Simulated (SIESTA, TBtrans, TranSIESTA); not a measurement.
# Transport through 7 atomic layers of AlP(001), P-terminated, between Pt(100) leads (relaxed at zero bias, lead layers held), part 3 of 4

Aim: how much does the transmission of 7 atomic layers of AlP(001), P-terminated, between Pt(100) leads (relaxed at zero bias, lead layers held) hang on the level of theory, and what does each level cost? The current runs along the third cell vector; the first and last atoms are layers of the leads.

SIESTA 5.4.2, TranSIESTA 5.4.2 and TBtrans 5.4.2; PBE, numerical atomic orbitals (DZP), PseudoDojo norm-conserving files converted to PSML; other levels are named step by step (the session's first sound run).

So far, conductance (G₀): step 5 (transmission at zero bias) 0.109. Also open channels of the lead: step 5 4.12.

## (7) Transmission at zero bias, case periodic cell

This step: PBE, numerical atomic orbitals (DZP), PseudoDojo norm-conserving files converted to PSML; Hamiltonian of the periodic cell between leads' self-energies (TBtrans 5.4.2).

Input file TBT.fdf:

```
TS.Voltage 0 eV
TBT.HS DEV.TSHS
%block TBT.k
  14 0 0 0.0
  0 14 0 0.0
  0 0 1 0.0
%endblock TBT.k
%block TBT.Contour.line
  from -0.62 eV to 0.62 eV
  delta 0.04 eV
  method mid-rule
%endblock TBT.Contour.line
TBT.T.Bulk true
TBT.DOS.Gf true
TBT.T.Eig 0
TBT.Elecs.Eta 0.0001 eV
%include DEV.fdf
```

On the command line:

```
$ OMP_NUM_THREADS=1 mpirun -n 4 tbtrans TBT.fdf > periodic.tbt0.out
```

The program printed:

```text
[set-up: chosen lines alone; mixer, timer, moment and ruler lines and repeats of a warning are left out throughout]
                           *  WELCOME TO TBtrans  *
reinit: Reading from file TBT.fdf
reinit: System Label: DEV
tbt: Number of transport k-points = 100
tbt: Electronic temperature (reference)             =  300.0000 K
tbt: No applied bias
tbt:           >> Electrodes <<
tbt: >> Left
tbt:   Chemical shift                               =    0.000000 eV
tbt:   Electronic temperature                       =  300.000000 K
[...]
tbt:   Electronic temperature                       =  300.000000 K
tbt:   Electrode self-energy imaginary Eta          =  0.1000E-03 eV
ts:              >> TBtrans contour <<
 Left principal cell is perfect!
 Right principal cell is perfect!
Region (17): [A]-device
  [ 9 -- 25 ]
  [ 1 -- 8 ]
  [ 9 -- 14 ]
  [ 26 -- 33 ]
  [ 18 -- 25 ]
Region (3): [TRI] device region
tbt: [memory] sum of electrode and sparse: 13.253 MB
tbt: Estimated file size of DEV.TBT.nc: 6.963 MB
[...]
Currents (ensure entire Fermi function window):
Left -> Right, V [V] / I [A]:  0.00000     V /  0.00000     A
Left -> Right, V [V] / P [W]:  0.00000     V /  0.00000     W
```

Run time: 5 min. Hardware: 4 MPI ranks of Arm Neoverse V1, shared host; peak memory 0.24 GiB.

One spin. Table of transmission by energy, zero at the Fermi level:

```tsv
energy (eV)	transmission
-0.600	0.0308
-0.560	0.0308
-0.520	0.0302
-0.480	0.0291
-0.440	0.0271
-0.400	0.0276
-0.360	0.0309
-0.320	0.0349
-0.280	0.0390
-0.240	0.0533
-0.200	0.0537
-0.160	0.0829
-0.120	0.0979
-0.080	0.119
-0.040	0.0986
0.000	0.102
0.040	0.114
0.080	0.132
0.120	0.136
0.160	0.143
0.200	0.145
0.240	0.132
0.280	0.133
0.320	0.129
0.360	0.102
0.400	0.0678
0.440	0.0505
0.480	0.0443
0.520	0.0454
0.560	0.0615
0.600	0.0445
```

The conductance is 0.108 G0, 1.1 % under that of the case PBE, DZP. Per area that is a resistance of 0.0188 Ω µm².

## (8) Self-consistent junction, 0 V, case basis SZP, periodic cell

This step: PBE, numerical atomic orbitals (SZP), PseudoDojo norm-conserving files converted to PSML; periodic run of the junction (SIESTA 5.4.2).

Changed here: basis SZP, periodic cell. A smaller basis is cheaper as a rule and a larger one more complete; the conductance shows what that is worth. The electrode was run again at this level first.

Input file DEV.fdf:

```
SystemLabel DEV
NumberOfAtoms 33
NumberOfSpecies 3
%block ChemicalSpeciesLabel
  1 78 Pt
  2 15 P
  3 13 Al
%endblock ChemicalSpeciesLabel
LatticeConstant 1.0 Ang
%block LatticeVectors
  3.970000 0.000000 0.000000
  0.000000 3.970000 0.000000
  0.000000 0.000000 35.016399
%endblock LatticeVectors
AtomicCoordinatesFormat Ang
%block AtomicCoordinatesAndAtomicSpecies
  0.000000 0.000000 0.992500 1
  1.985000 1.985000 0.992500 1
  1.985000 0.000000 2.977500 1
  0.000000 1.985000 2.977500 1
  0.000000 0.000000 4.962500 1
  1.985000 1.985000 4.962500 1
  1.985000 0.000000 6.947500 1
  0.000000 1.985000 6.947500 1
  -0.000000 -0.000000 8.976931 1
  1.985000 1.985000 8.897563 1
  1.985000 0.000000 10.979629 1
  -0.000000 1.985000 11.042758 1
  0.000000 0.000000 12.371190 2
  1.985000 0.000000 13.773152 3
  1.985000 1.985000 15.132441 2
  0.000000 1.985000 16.515740 3
  0.000000 0.000000 17.899025 2
  1.985000 0.000000 19.258796 3
  1.985000 1.985000 20.661351 2
  1.985000 -0.000000 22.056997 1
  -0.000000 1.985000 21.988830 1
  -0.000000 -0.000000 24.139777 1
  1.985000 1.985000 24.059997 1
  1.985000 -0.000000 26.081417 1
  -0.000000 1.985000 26.103558 1
  0.000000 0.000000 28.068899 1
  1.985000 1.985000 28.068899 1
  1.985000 0.000000 30.053899 1
  0.000000 1.985000 30.053899 1
  0.000000 0.000000 32.038899 1
  1.985000 1.985000 32.038899 1
  1.985000 0.000000 34.023899 1
  0.000000 1.985000 34.023899 1
%endblock AtomicCoordinatesAndAtomicSpecies
XC.Functional GGA
XC.Authors PBE
PAO.BasisSize SZP
PAO.EnergyShift 0.01 Ry
PAO.SplitNorm 0.15
Mesh.Cutoff 300 Ry
ElectronicTemperature 300 K
Spin non-polarized
MaxSCFIterations 200
SCF.MustConverge true
SCF.DM.Tolerance 0.0001
SCF.H.Tolerance 0.001 eV
SCF.Mixer.Method Pulay
SCF.Mixer.Weight 0.05
SCF.Mixer.History 10
WriteMullikenPop 1
%block kgrid.MonkhorstPack
  8 0 0 0.0
  0 8 0 0.0
  0 0 2 0.0
%endblock kgrid.MonkhorstPack
%block TS.Elecs
  Left
  Right
%endblock TS.Elecs
%block TS.Elec.Left
  HS ELEC.TSHS
  DM-init bulk
  chemical-potential Left
  semi-inf-direction -A3
  electrode-position 1
  bulk true
  Eta 0.0001 eV
  Out-of-core true
  tbt.Out-of-core false
%endblock TS.Elec.Left
%block TS.Elec.Right
  HS ELEC.TSHS
  DM-init bulk
  chemical-potential Right
  semi-inf-direction +A3
  electrode-position end -1
  bulk true
  Eta 0.0001 eV
  Out-of-core true
  tbt.Out-of-core false
%endblock TS.Elec.Right
%block TS.ChemPots
  Left
  Right
%endblock TS.ChemPots
%block TS.ChemPot.Left
  mu V/2
  contour.eq
    begin
      C-Left
      T-Left
    end
%endblock TS.ChemPot.Left
%block TS.Contour.C-Left
  part circle
  from -120.0 eV + V/2 to -10 kT + V/2
  points 40
  method g-legendre
%endblock TS.Contour.C-Left
%block TS.Contour.T-Left
  part tail
  from prev to inf
  points 10
  method g-fermi
%endblock TS.Contour.T-Left
%block TS.ChemPot.Right
  mu -V/2
  contour.eq
    begin
      C-Right
      T-Right
    end
%endblock TS.ChemPot.Right
%block TS.Contour.C-Right
  part circle
  from -120.0 eV - V/2 to -10 kT - V/2
  points 40
  method g-legendre
%endblock TS.Contour.C-Right
%block TS.Contour.T-Right
  part tail
  from prev to inf
  points 10
  method g-fermi
%endblock TS.Contour.T-Right
TS.Elecs.Neglect.Principal true
TS.Contours.Eq.Pole 2.5 eV
%block TS.Contours.nEq
  neq
%endblock TS.Contours.nEq
%block TS.Contour.nEq.neq
  part line
  from -|V|/2 - 5 kT to |V|/2 + 5 kT
  delta 0.02 eV
  method mid-rule
%endblock TS.Contour.nEq.neq
Diag.ParallelOverK true
SaveElectrostaticPotential true
DM.UseSaveDM true
SolutionMethod diagon
TS.HS.Save true
```

On the command line:

```
$ OMP_NUM_THREADS=1 mpirun -n 4 siesta DEV.fdf > szp.scf0.out
```

The program printed:

```text
[...]
initatomlists: Number of atoms, orbitals, and projectors:     33   401   958
siesta: k-grid: Number of k-points = 77
Attempting to read DM from file... Failed...
InitMesh: MESH = 48 x 48 x 384 = 884736
[...]
iscf     Eharris(eV)        E_KS(eV)     FreeEng(eV)     dDmax    Ef(eV) dHmax(eV)
[...]
scf:   32   -93304.044091   -93304.044094   -93304.160980  0.000079 -2.655564  0.001654
   scf:   33   -93304.044091   -93304.044093   -93304.160981  0.000026 -2.655594  0.001877
   scf:   34   -93304.044093   -93304.044093   -93304.160981  0.000019 -2.655653  0.002135
   scf:   35   -93304.044098   -93304.044096   -93304.160981  0.000041 -2.655630  0.000966
[...]
SCF Convergence by DM+H criterion
max |DM_out - DM_in|         :     0.0000407064
max |H_out - H_in|      (eV) :     0.0009661606
SCF cycle converged after 35 iterations
siesta:         Total =  -93304.044096
siesta:         Fermi =      -2.655630
Job completed
```

Run time: 4 min. Hardware: 4 MPI ranks; peak memory 1.2 GiB.

Counted from each run's Fermi level, the end layer's on-site energies lie 0.012 eV from those of the bulk electrode, a small step on average. The largest force on an atom between the electrode layers is 0.37 eV/Å.

## (9) T(E) at 0 V, case basis SZP, periodic cell

This step: PBE, numerical atomic orbitals (SZP), PseudoDojo norm-conserving files converted to PSML; Hamiltonian of the periodic cell between leads' self-energies (TBtrans 5.4.2).

TBT.fdf is that of step 7.

On the command line:

```
$ OMP_NUM_THREADS=1 mpirun -n 4 tbtrans TBT.fdf > szp.tbt0.out
```

The program printed:

```text
[set-up: chosen lines alone; mixer, timer, moment and ruler lines and repeats of a warning are left out throughout]
                           *  WELCOME TO TBtrans  *
reinit: Reading from file TBT.fdf
reinit: System Label: DEV
tbt: Number of transport k-points = 100
tbt: Electronic temperature (reference)             =  300.0000 K
tbt: No applied bias
tbt:           >> Electrodes <<
tbt: >> Left
tbt:   Chemical shift                               =    0.000000 eV
tbt:   Electronic temperature                       =  300.000000 K
[...]
tbt:   Electronic temperature                       =  300.000000 K
tbt:   Electrode self-energy imaginary Eta          =  0.1000E-03 eV
ts:              >> TBtrans contour <<
 Left principal cell is perfect!
 Right principal cell is perfect!
Region (17): [A]-device
  [ 9 -- 25 ]
  [ 1 -- 8 ]
  [ 9 -- 14 ]
  [ 26 -- 33 ]
  [ 18 -- 25 ]
Region (3): [TRI] device region
tbt: [memory] sum of electrode and sparse: 7.917 MB
tbt: Estimated file size of DEV.TBT.nc: 4.786 MB
[...]
Currents (ensure entire Fermi function window):
Left -> Right, V [V] / I [A]:  0.00000     V /  0.00000     A
Left -> Right, V [V] / P [W]:  0.00000     V /  0.00000     W
```

Elapsed: 1.7 min, on 4 MPI ranks; peak memory 0.21 GiB.

One spin. Transmission against energy, zero at the Fermi level:

```tsv
energy (eV)	transmission
-0.600	0.0320
-0.560	0.0308
-0.520	0.0318
-0.480	0.0299
-0.440	0.0279
-0.400	0.0286
-0.360	0.0311
-0.320	0.0358
-0.280	0.0419
-0.240	0.0528
-0.200	0.0560
-0.160	0.0875
-0.120	0.0989
-0.080	0.117
-0.040	0.0953
0.000	0.0994
0.040	0.117
0.080	0.126
0.120	0.125
0.160	0.137
0.200	0.135
0.240	0.138
0.280	0.121
0.320	0.115
0.360	0.0901
0.400	0.0622
0.440	0.0481
0.480	0.0426
0.520	0.0427
0.560	0.0600
0.600	0.0452
```

The conductance is 0.106 G0, 2.9 % under that of the case PBE, DZP. Per area that is a resistance of 0.0192 Ω µm².

## (10) Self-consistent junction, 0 V, case functional LDA, periodic cell

This step: LDA, numerical atomic orbitals (DZP), PseudoDojo norm-conserving files converted to PSML; periodic run of the junction (SIESTA 5.4.2).

Changed here: functional LDA, periodic cell. The functional moves the levels of the channel against the Fermi level. The electrode was run again at this level first.

DEV.fdf, as its differences from that of step 8:

```diff
@@ -50,5 +50,5 @@
 %endblock AtomicCoordinatesAndAtomicSpecies
-XC.Functional GGA
-XC.Authors PBE
-PAO.BasisSize SZP
+XC.Functional LDA
+XC.Authors PW92
+PAO.BasisSize DZP
 PAO.EnergyShift 0.01 Ry
```

On the command line:

```
$ OMP_NUM_THREADS=1 mpirun -n 4 siesta DEV.fdf > lda.scf0.out
```

The program printed:

```text
[...]
initatomlists: Number of atoms, orbitals, and projectors:     33   585   958
siesta: k-grid: Number of k-points = 77
Attempting to read DM from file... Failed...
InitMesh: MESH = 48 x 48 x 384 = 884736
[...]
iscf     Eharris(eV)        E_KS(eV)     FreeEng(eV)     dDmax    Ef(eV) dHmax(eV)
[...]
scf:   31   -93383.122284   -93383.122290   -93383.240406  0.000028 -2.874616  0.002195
   scf:   32   -93383.122273   -93383.122282   -93383.240407  0.000087 -2.874758  0.001716
   scf:   33   -93383.122275   -93383.122278   -93383.240407  0.000030 -2.874756  0.001308
   scf:   34   -93383.122281   -93383.122280   -93383.240408  0.000034 -2.874783  0.000609
[...]
SCF Convergence by DM+H criterion
max |DM_out - DM_in|         :     0.0000342978
max |H_out - H_in|      (eV) :     0.0006088635
SCF cycle converged after 34 iterations
siesta:         Total =  -93383.122280
siesta:         Fermi =      -2.874783
Job completed
```

It took 9.2 min on 4 MPI ranks; peak memory 1.5 GiB.

Counted from each run's Fermi level, the end layer's on-site energies lie 0.012 eV from those of the bulk electrode, a small step on average. The largest force on an atom between the electrode layers is 0.43 eV/Å.

## (11) Transmission at zero bias, case functional LDA, periodic cell

This step: LDA, numerical atomic orbitals (DZP), PseudoDojo norm-conserving files converted to PSML; Hamiltonian of the periodic cell between leads' self-energies (TBtrans 5.4.2).

TBT.fdf is that of step 9.

On the command line:

```
$ OMP_NUM_THREADS=1 mpirun -n 4 tbtrans TBT.fdf > lda.tbt0.out
```

The program printed:

```text
[set-up: chosen lines alone; mixer, timer, moment and ruler lines and repeats of a warning are left out throughout]
                           *  WELCOME TO TBtrans  *
reinit: Reading from file TBT.fdf
reinit: System Label: DEV
tbt: Number of transport k-points = 100
tbt: Electronic temperature (reference)             =  300.0000 K
tbt: No applied bias
tbt:           >> Electrodes <<
tbt: >> Left
tbt:   Chemical shift                               =    0.000000 eV
tbt:   Electronic temperature                       =  300.000000 K
[...]
tbt:   Electronic temperature                       =  300.000000 K
tbt:   Electrode self-energy imaginary Eta          =  0.1000E-03 eV
ts:              >> TBtrans contour <<
 Left principal cell is perfect!
 Right principal cell is perfect!
Region (17): [A]-device
  [ 9 -- 25 ]
  [ 1 -- 8 ]
  [ 9 -- 14 ]
  [ 26 -- 33 ]
  [ 18 -- 25 ]
Region (3): [TRI] device region
tbt: [memory] sum of electrode and sparse: 13.223 MB
tbt: Estimated file size of DEV.TBT.nc: 6.963 MB
[...]
Currents (ensure entire Fermi function window):
Left -> Right, V [V] / I [A]:  0.00000     V /  0.00000     A
Left -> Right, V [V] / P [W]:  0.00000     V /  0.00000     W
```

Elapsed: 5 min, on 4 MPI ranks; peak memory 0.23 GiB.

One spin. Table of transmission by energy, zero at the Fermi level:

```tsv
energy (eV)	transmission
-0.600	0.0348
-0.560	0.0311
-0.520	0.0351
-0.480	0.0304
-0.440	0.0301
-0.400	0.0309
-0.360	0.0341
-0.320	0.0361
-0.280	0.0432
-0.240	0.0603
-0.200	0.0603
-0.160	0.0880
-0.120	0.106
-0.080	0.126
-0.040	0.109
0.000	0.114
0.040	0.122
0.080	0.142
0.120	0.144
0.160	0.155
0.200	0.160
0.240	0.145
0.280	0.147
0.320	0.145
0.360	0.108
0.400	0.0753
0.440	0.0572
0.480	0.0510
0.520	0.0546
0.560	0.0618
0.600	0.0518
```

The conductance is 0.118 G0, 7.8 % over that of the case PBE, DZP. Per area that is a resistance of 0.0173 Ω µm².

## (12) The junction at zero bias

This step: PBE, numerical atomic orbitals (DZP), PseudoDojo norm-conserving files converted to PSML; periodic run of the junction (SIESTA 5.4.2).

 The transverse mesh named in this case acts in the transmission step alone.

DEV.fdf, as its differences from that of step 10:

```diff
@@ -50,4 +50,4 @@
 %endblock AtomicCoordinatesAndAtomicSpecies
-XC.Functional LDA
-XC.Authors PW92
+XC.Functional GGA
+XC.Authors PBE
 PAO.BasisSize DZP
```

On the command line:

```
$ OMP_NUM_THREADS=1 mpirun -n 4 siesta DEV.fdf > dense.scf0.out
```

The program printed:

```text
[...]
initatomlists: Number of atoms, orbitals, and projectors:     33   585   958
siesta: k-grid: Number of k-points = 77
Attempting to read DM from file... Failed...
InitMesh: MESH = 48 x 48 x 384 = 884736
[...]
iscf     Eharris(eV)        E_KS(eV)     FreeEng(eV)     dDmax    Ef(eV) dHmax(eV)
[...]
scf:   31   -93310.429463   -93310.429477   -93310.546147  0.000132 -2.551491  0.007392
   scf:   32   -93310.429452   -93310.429465   -93310.546152  0.000218 -2.551912  0.004853
   scf:   33   -93310.429446   -93310.429456   -93310.546154  0.000159 -2.552161  0.002580
   scf:   34   -93310.429466   -93310.429461   -93310.546155  0.000028 -2.552135  0.000731
[...]
SCF Convergence by DM+H criterion
max |DM_out - DM_in|         :     0.0000281772
max |H_out - H_in|      (eV) :     0.0007314199
SCF cycle converged after 34 iterations
siesta:         Total =  -93310.429461
siesta:         Fermi =      -2.552135
Job completed
```

It took 9.3 min on 4 MPI ranks; peak memory 1.5 GiB.

Counted from each run's Fermi level, the end layer's on-site energies lie 0.012 eV from those of the bulk electrode, a small step on average.

(Part 3 of 4 ends here.)

[Logs are printed without paths, hosts, clocks, repeated set-up lines and the standing remarks that a program may print on its own settings, such as how far it seeks lower states.]

[Hosts, paths, dates, database ids (printed as entryN), source tags and the programs' standing remarks are cut or masked in the printed files.]

[The hand estimate by Mott's formula is printed only where it lies within 25 % of the full integral.]
